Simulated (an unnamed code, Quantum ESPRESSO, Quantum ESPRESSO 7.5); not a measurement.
# From contact to tunnelling: hexagonal BN layers between Cu(111) leads

Aim: how the conductance falls as the barrier grows, for hexagonal BN layers between Cu(111) leads.

Calculated with Quantum ESPRESSO 7.5; plane-wave DFT, PBE, GBRV ultrasoft pseudopotentials (cross-check by the unnamed code with PAW datasets).

### 1. The structure

The cell holds 15 atoms: 13 Cu, 1 B and 1 N. Its edges and angles: a = 2.574 Å, b = 2.574 Å, c = 31.619 Å, α = 90.0°, β = 90.0°, γ = 60.0°. It derives from BN. Regions: left lead, 6 atoms (6 Cu); channel, 3 atoms (1 B, 1 N and 1 Cu); right lead, 6 atoms (6 Cu). The structure is stacked along c, and the current runs across the ab planes.

This run has no spin polarisation although its electron count is odd. A spin-polarised state was not tried and may lie lower.

### 2. SCF with pw.x, 1 layer

One periodic cell holds a stretch of lead, the junction and more lead; the atoms stay as built.

File j0.scf.in:

```
&control
  prefix = 'j0.scf'
  outdir = './out'
  pseudo_dir = './pseudo'
  calculation = 'scf'
  tprnfor = .true.
/
&system
  ibrav = 0
  nat = 15
  ntyp = 3
  ecutwfc = 40
  ecutrho = 200
  occupations = 'smearing'
  smearing = 'mv'
  degauss = 0.01
/
&electrons
  conv_thr = 1e-07
  mixing_beta = 0.25
  electron_maxstep = 120
  mixing_mode = 'local-TF'
/
ATOMIC_SPECIES
  Cu  63.5460  cu_pbe_v1.2.uspp.F.UPF
  B   10.8100  b_pbe_v1.4.uspp.F.UPF
  N   14.0070  n_pbe_v1.2.uspp.F.UPF
CELL_PARAMETERS angstrom
  2.57386868351903 0.00000000000000 0.00000000000000
  1.28693434175952 2.22903566593269 0.00000000000000
  0.00000000000000 0.00000000000000 31.61865975820285
ATOMIC_POSITIONS crystal
  Cu  0.000000000000 0.000000000000 0.000000000000
  Cu  0.333333333000 0.333333333000 0.066465656543
  Cu  0.666666667000 0.666666667000 0.132931313087
  Cu  0.000000000000 0.000000000000 0.199396969630
  Cu  0.333333333000 0.333333333000 0.265862626173
  Cu  0.666666667000 0.666666667000 0.332328282717
  B   0.666666667000 0.666666667000 0.433534343457
  N   0.000000000000 0.000000000000 0.433534343457
  Cu  0.666666667000 0.666666667000 0.534740404196
  Cu  0.000000000000 0.000000000000 0.601206060740
  Cu  0.333333333000 0.333333333000 0.667671717283
  Cu  0.666666667000 0.666666667000 0.734137373827
  Cu  0.000000000000 0.000000000000 0.800603030370
  Cu  0.333333333000 0.333333333000 0.867068686913
  Cu  0.666666667000 0.666666667000 0.933534343457
K_POINTS automatic
  11 11 1 0 0 0
```

The run is started by

```
OMP_NUM_THREADS=1 mpirun -n 4 pw.x -nk 4 -in j0.scf.in > j0.scf.out
```

The program printed:

```text
Program PWSCF v.7.5 starts
[citation notice left out]

     Parallel version (MPI & OpenMP), running on       4 processor cores
     Number of MPI processes:                 4
     Threads/MPI process:                     1

     MPI processes distributed on     1 nodes
[...]
Current dimensions of program PWSCF are:
     Max number of different atomic species (ntypx) = 10
     Max number of k-points (npk) =  40000
     Max angular momentum in pseudopotentials (lmaxx) =  4
     Message from routine setup:
     using ibrav=0 with symmetry is DISCOURAGED, use correct ibrav instead

     K-points division:     npool     =       4
     Subspace diagonalization in iterative solution of the eigenvalue problem:
     a serial algorithm will be used

     G-vector sticks info
     --------------------
     sticks:   dense  smooth     PW     G-vecs:    dense   smooth      PW
     Sum         313     253     85                58109    41713    8035

     Using Slab Decomposition

     bravais-lattice index     =            0
     lattice parameter (alat)  =       4.8639  a.u.
     unit-cell volume          =    1224.1749 (a.u.)^3
     number of atoms/cell      =           15
     number of atomic types    =            3
     number of electrons       =       255.00
     number of Kohn-Sham states=          154
     kinetic-energy cutoff     =      40.0000  Ry
     charge density cutoff     =     200.0000  Ry
     scf convergence threshold =      1.0E-07
     mixing beta               =       0.2500
     number of iterations used =            8  local-TF  mixing
     Exchange-correlation= SLA  PW   PBE  PBE
                           (   1   4   3   4   0   0   0)

     celldm(1)=   4.863907  celldm(2)=   0.000000  celldm(3)=   0.000000
     celldm(4)=   0.000000  celldm(5)=   0.000000  celldm(6)=   0.000000

     crystal axes: (cart. coord. in units of alat)
               a(1) = (   1.000000   0.000000   0.000000 )
               a(2) = (   0.500000   0.866025   0.000000 )
               a(3) = (   0.000000   0.000000  12.284488 )

     reciprocal axes: (cart. coord. in units 2 pi/alat)
               b(1) = (  1.000000 -0.577350  0.000000 )
               b(2) = (  0.000000  1.154701  0.000000 )
               b(3) = (  0.000000  0.000000  0.081403 )

     PseudoPot. # 1 for Cu read from file:
     ./pseudo/cu_pbe_v1.2.uspp.F.UPF
     Pseudo is Ultrasoft + core correction, Zval = 19.0
     Generated by new atomic code, or converted to UPF format
     Using radial grid of  867 points,  6 beta functions with:
                l(1) =   0
                l(2) =   0
                l(3) =   1
                l(4) =   1
                l(5) =   2
                l(6) =   2
     Q(r) pseudized with  8 coefficients,  rinner =    1.150   1.150   1.150
                                                       1.150   1.150

     PseudoPot. # 2 for B  read from file:
     ./pseudo/b_pbe_v1.4.uspp.F.UPF
     Pseudo is Ultrasoft + core correction, Zval =  3.0
     Generated by new atomic code, or converted to UPF format
     Using radial grid of  781 points,  4 beta functions with:
                l(1) =   0
                l(2) =   0
                l(3) =   1
                l(4) =   1
     Q(r) pseudized with  8 coefficients,  rinner =    1.100   1.100   1.100

     PseudoPot. # 3 for N  read from file:
     ./pseudo/n_pbe_v1.2.uspp.F.UPF
     Pseudo is Ultrasoft + core correction, Zval =  5.0
     Generated by new atomic code, or converted to UPF format
     Using radial grid of  729 points,  4 beta functions with:
                l(1) =   0
                l(2) =   0
                l(3) =   1
                l(4) =   1
     Q(r) pseudized with  8 coefficients,  rinner =    0.900   0.900   0.900

     atomic species   valence    mass     pseudopotential
     Cu               19.00    63.54600     Cu( 1.00)
     B                 3.00    10.81000     B ( 1.00)
     N                 5.00    14.00700     N ( 1.00)

      6 Sym. Ops. (no inversion) found

   Cartesian axes

     site n.     atom                  positions (alat units)
         1        Cu     tau(   1) = (   0.0000000   0.0000000   0.0000000  )
         2        Cu     tau(   2) = (   0.5000000   0.2886751   0.8164966  )
         3        Cu     tau(   3) = (   1.0000000   0.5773503   1.6329932  )
         4        Cu     tau(   4) = (   0.0000000   0.0000000   2.4494897  )
         5        Cu     tau(   5) = (   0.5000000   0.2886751   3.2659863  )
         6        Cu     tau(   6) = (   1.0000000   0.5773503   4.0824829  )
         7        B      tau(   7) = (   1.0000000   0.5773503   5.3257476  )
         8        N      tau(   8) = (   0.0000000   0.0000000   5.3257476  )
         9        Cu     tau(   9) = (   1.0000000   0.5773503   6.5690122  )
        10        Cu     tau(  10) = (   0.0000000   0.0000000   7.3855088  )
        11        Cu     tau(  11) = (   0.5000000   0.2886751   8.2020054  )
        12        Cu     tau(  12) = (   1.0000000   0.5773503   9.0185020  )
        13        Cu     tau(  13) = (   0.0000000   0.0000000   9.8349986  )
        14        Cu     tau(  14) = (   0.5000000   0.2886751  10.6514951  )
        15        Cu     tau(  15) = (   1.0000000   0.5773503  11.4679917  )

     number of k points=    16  Marzari-Vanderbilt smearing, width (Ry)=  0.0100
                       cart. coord. in units 2pi/alat
        k(    1) = (   0.0000000   0.0000000   0.0000000), wk =   0.0165289
        k(    2) = (   0.0000000   0.1049728   0.0000000), wk =   0.0991736
        k(    3) = (   0.0000000   0.2099456   0.0000000), wk =   0.0991736
        k(    4) = (   0.0000000   0.3149183   0.0000000), wk =   0.0991736
        k(    5) = (   0.0000000   0.4198911   0.0000000), wk =   0.0991736
        k(    6) = (   0.0000000   0.5248639   0.0000000), wk =   0.0991736
        k(    7) = (   0.0909091   0.1574592   0.0000000), wk =   0.0991736
        k(    8) = (   0.0909091   0.2624319   0.0000000), wk =   0.1983471
        k(    9) = (   0.0909091   0.3674047   0.0000000), wk =   0.1983471
        k(   10) = (   0.0909091   0.4723775   0.0000000), wk =   0.1983471
[...]
k(   16) = (   0.2727273  -0.5773503   0.0000000), wk =   0.0991736

     Dense  grid:    58109 G-vectors     FFT dimensions: (  24,  24, 270)

     Smooth grid:    41713 G-vectors     FFT dimensions: (  20,  20, 243)

     Estimated max dynamical RAM per process >     201.74 MB

     Estimated total dynamical RAM >     764.39 MB

     Check: negative core charge=   -0.000001

[...]
-55.8020 -55.7948 -55.7909 -55.7885 -55.7869 -55.7859 -55.7853 -55.7852
   -55.7825 -55.7819 -55.7739 -55.7733 -55.7600 -55.7594 -55.5420 -55.5405
   -55.5256 -55.5241 -55.5033 -55.5021  -4.5600   5.8640   6.0027   6.2420
     6.5428   6.9635   7.2801   7.7563   7.9184   8.4000   8.5467   8.9193
     9.3333   9.5139   9.6395   9.6577   9.6591  10.4755  10.5362  10.6115
    10.6593  10.6692  10.7187  10.7329  10.7819  10.8205  10.8623  10.9045
    10.9147  10.9756  11.0540  11.0765  11.1507  11.1684  11.2301  11.2419
    11.2461  11.2747  11.2758  11.2950  11.3182  11.3569  11.3859  11.4154
    11.4297  11.4353  11.4682  11.4713  11.4873  11.5123  11.5547  11.5600
    11.6021  11.6138  11.6351  11.6943  11.7093  11.7515  11.7617  11.8313
    11.8366  11.9004  11.9577  11.9648  12.0188  12.0213  12.0697  12.1210
    12.1627  12.1948  12.2879  12.3794  12.3979  12.4569  12.5100  12.5203
    12.5923  12.9336  13.3905  13.8635  14.7139  15.2226  15.8485  18.4830
    19.6813  20.4380  21.7104  22.1062  22.9966  23.1430  25.0772  25.3298
    25.6659  27.0482  27.3627  27.5281  27.6980  28.0031  28.4280  28.7060
    28.9071  29.4524

          k = 0.0000 0.3149 0.0000 (  5212 PWs)   bands (ev):

   -98.4459 -98.4455 -98.4445 -98.4441 -98.4397 -98.4309 -98.4298 -98.4288
   -98.4282 -98.3998 -98.3993 -98.1431 -98.1416 -55.8621 -55.8594 -55.8569
   -55.8562 -55.8490 -55.8481 -55.8466 -55.8431 -55.8414 -55.8377 -55.8256
   -55.8232 -55.8179 -55.8173 -55.8169 -55.8153 -55.8148 -55.8112 -55.8099
   -55.8073 -55.7999 -55.7970 -55.7955 -55.7938 -55.7936 -55.7919 -55.7907
   -55.7897 -55.7886 -55.7808 -55.7803 -55.7652 -55.7647 -55.5629 -55.5614
   -55.5310 -55.5294 -55.5012 -55.5000  -3.8776   6.5237   7.0482   7.1710
     7.3815   7.6417   7.9973   8.2652   8.6441   8.7641   8.9347   9.1974
     9.4789   9.7219   9.9201  10.0161  10.0573  10.1568  10.2010  10.2656
    10.3440  10.4408  10.5365  10.6463  10.6651  10.7143  10.7553  10.7959
    10.8259  10.8629  10.9230  11.0301  11.1238  11.1856  11.2297  11.2573
    11.2660  11.2776  11.3111  11.3175  11.3740  11.3835  11.4327  11.4731
    11.4777  11.5085  11.5710  11.5947  11.6518  11.7094  11.7612  11.8151
    11.8531  11.8674  11.8869  11.9106  11.9309  11.9356  11.9507  11.9772
    12.0267  12.0291  12.0833  12.1326  12.1431  12.1726  12.2028  12.2381
    12.2553  12.3029  12.3302  12.3891  12.4695  12.5234  12.5379  12.6793
    13.0285  13.5454  14.2054  14.8774  15.8722  16.6100  17.3916  19.1668
    19.9616  21.0120  21.1114  22.1034  23.0019  23.4466  23.7221  23.8486
    24.0706  24.3377  24.5549  25.0017  25.5310  26.1849  26.2894  26.5915
    26.9239  27.6500

          k = 0.0000 0.4199 0.0000 (  5220 PWs)   bands (ev):

   -98.4434 -98.4430 -98.4422 -98.4418 -98.4371 -98.4289 -98.4282 -98.4270
   -98.4264 -98.3977 -98.3972 -98.1410 -98.1395 -55.8753 -55.8746 -55.8710
   -55.8693 -55.8642 -55.8618 -55.8582 -55.8529 -55.8483 -55.8412 -55.8359
   -55.8294 -55.8238 -55.8228 -55.8223 -55.8204 -55.8199 -55.8175 -55.8151
   -55.8132 -55.8089 -55.8061 -55.8009 -55.7986 -55.7973 -55.7965 -55.7952
   -55.7940 -55.7926 -55.7834 -55.7829 -55.7701 -55.7695 -55.5821 -55.5805
   -55.5359 -55.5343 -55.4993 -55.4980  -3.0616   4.7823   8.3624   8.3639
     8.4468   8.5761   8.7369   8.9118   9.0719   9.2343   9.3942   9.5115
     9.6786   9.8003   9.8982   9.9161   9.9532  10.0146  10.0677  10.0912
    10.1390  10.2358  10.3513  10.4927  10.6134  10.7823  10.9078  10.9664
    11.0503  11.0744  11.1128  11.1442  11.1511  11.1725  11.2050  11.2222
    11.2229  11.3006  11.3050  11.3597  11.4110  11.4998  11.5389  11.6788
    11.6855  11.8159  11.8653  11.9522  12.0073  12.0697  12.1260  12.1611
    12.2286  12.2329  12.2461  12.2577  12.2845  12.2905  12.2986  12.3111
    12.3401  12.3569  12.3608  12.3677  12.3758  12.4071  12.4616  12.4645
    12.5013  12.5134  12.5294  12.5342  12.5825  12.5862  12.6661  13.1676
    13.7472  14.4539  15.2510  16.0828  16.9890  17.8327  18.2728  19.0124
    19.5538  19.7816  20.0814  20.2072  20.7300  21.3634  21.6027  21.9354
    22.1304  22.5737  22.7569  23.3502  23.5184  24.1916  24.7996  25.0907
    25.6830  25.9065

          k = 0.0000 0.5249 0.0000 (  5226 PWs)   bands (ev):

   -98.4419 -98.4416 -98.4408 -98.4405 -98.4356 -98.4277 -98.4273 -98.4259
   -98.4253 -98.3964 -98.3959 -98.1397 -98.1382 -55.8865 -55.8856 -55.8816
   -55.8800 -55.8747 -55.8709 -55.8677 -55.8626 -55.8591 -55.8380 -55.8375
   -55.8270 -55.8260 -55.8255 -55.8235 -55.8229 -55.8227 -55.8181 -55.8175
   -55.8162 -55.8136 -55.8103 -55.8039 -55.8015 -55.8000 -55.7992 -55.7978
   -55.7965 -55.7954 -55.7847 -55.7842 -55.7730 -55.7724 -55.5934 -55.5919
   -55.5388 -55.5372 -55.4981 -55.4969  -2.4061   3.6295   8.0537   9.0437
     9.1174   9.2326   9.2956   9.3394   9.3696   9.4100   9.4670   9.5179
     9.6345   9.7671   9.7795   9.8197   9.8844   9.9089   9.9564  10.0068
    10.1189  10.2526  10.3913  10.5880  10.7073  10.8727  10.9414  11.0350
    11.0636  11.0934  11.1077  11.1209  11.1621  11.1682  11.2508  11.2585
    11.3544  11.3664  11.4985  11.5073  11.6568  11.6642  11.7733  11.8218
    11.9476  11.9884  12.0851  12.1455  12.2634  12.2790  12.3697  12.3791
    12.4350  12.4458  12.4528  12.4600  12.4655  12.4731  12.4747  12.4870
    12.5152  12.5254  12.5360  12.5557  12.5608  12.5815  12.6032  12.7549
    12.7562  12.9037  13.2385  13.5601  13.8163  14.0041  14.1676  14.4177
    14.8253  15.2898  15.7173  16.0969  16.2713  16.4400  16.6809  17.9118
    18.0948  18.3926  18.8575  19.0590  19.8095  20.1531  20.8353  21.2116
    21.3891  21.5762  21.9670  22.2429  22.8068  23.2616  23.6754  24.3949
    24.6945  25.3148

[...]
the Fermi energy is    14.1125 ev

!    total energy              =   -5275.81518041 Ry
     estimated scf accuracy    <       0.00000008 Ry
     smearing contrib. (-TS)   =      -0.00043845 Ry
     internal energy E=F+TS    =   -5275.81474196 Ry

     The total energy is F=E-TS. E is the sum of the following terms:
     one-electron contribution =   -7895.62158899 Ry
     hartree contribution      =    4085.89661069 Ry
     xc contribution           =    -512.77195464 Ry
     ewald contribution        =    -953.31780902 Ry

     convergence has been achieved in  26 iterations

     Forces acting on atoms (cartesian axes, Ry/au):

     atom    1 type  1   force =     0.00000000    0.00000000   -0.00075346
     atom    2 type  1   force =     0.00000000    0.00000000   -0.00036569
     atom    3 type  1   force =     0.00000000    0.00000000   -0.00009686
     atom    4 type  1   force =     0.00000000    0.00000000    0.00079655
     atom    5 type  1   force =     0.00000000    0.00000000    0.00268564
     atom    6 type  1   force =     0.00000000    0.00000000   -0.00890263
     atom    7 type  2   force =     0.00000000    0.00000000   -0.00010085
     atom    8 type  3   force =     0.00000000    0.00000000   -0.00002770
     atom    9 type  1   force =     0.00000000    0.00000000    0.00901086
     atom   10 type  1   force =     0.00000000    0.00000000   -0.00271782
     atom   11 type  1   force =     0.00000000    0.00000000   -0.00076837
     atom   12 type  1   force =     0.00000000    0.00000000    0.00007535
     atom   13 type  1   force =     0.00000000    0.00000000    0.00039415
     atom   14 type  1   force =     0.00000000    0.00000000    0.00075870
     atom   15 type  1   force =     0.00000000    0.00000000    0.00001213

     Total force =     0.013332     Total SCF correction =     0.002432
     SCF correction compared to forces is large: reduce conv_thr to get better values

[...]
=------------------------------------------------------------------------------=
   JOB DONE.
=------------------------------------------------------------------------------=
```

Elapsed: 7 min, on 4 MPI ranks of Arm Neoverse N1, shared host; peak memory 0.92 GiB.

Numbers from this step:

- free energy: -71781.1223 eV
- Fermi energy: 14.11 eV

The run needed 26 iterations to bring the estimated error under 1e-07 Ry; the largest force on any atom, held or free, is 0.23 eV/Å.

[end of part 1 of 5]

[Logs are printed without paths, hosts, clocks, repeated set-up lines and the standing remarks that a program may print on its own settings, such as how far it seeks lower states.]

[Hosts, paths, dates, database ids (printed as entryN), source tags and the programs' standing remarks are cut or masked in the printed files.]

[Maps of the electrostatic potential energy from the unnamed code leave out the sawtooth potential of an applied field or a dipole correction, so their vacuum need not be flat; planar profiles and work functions include it.]
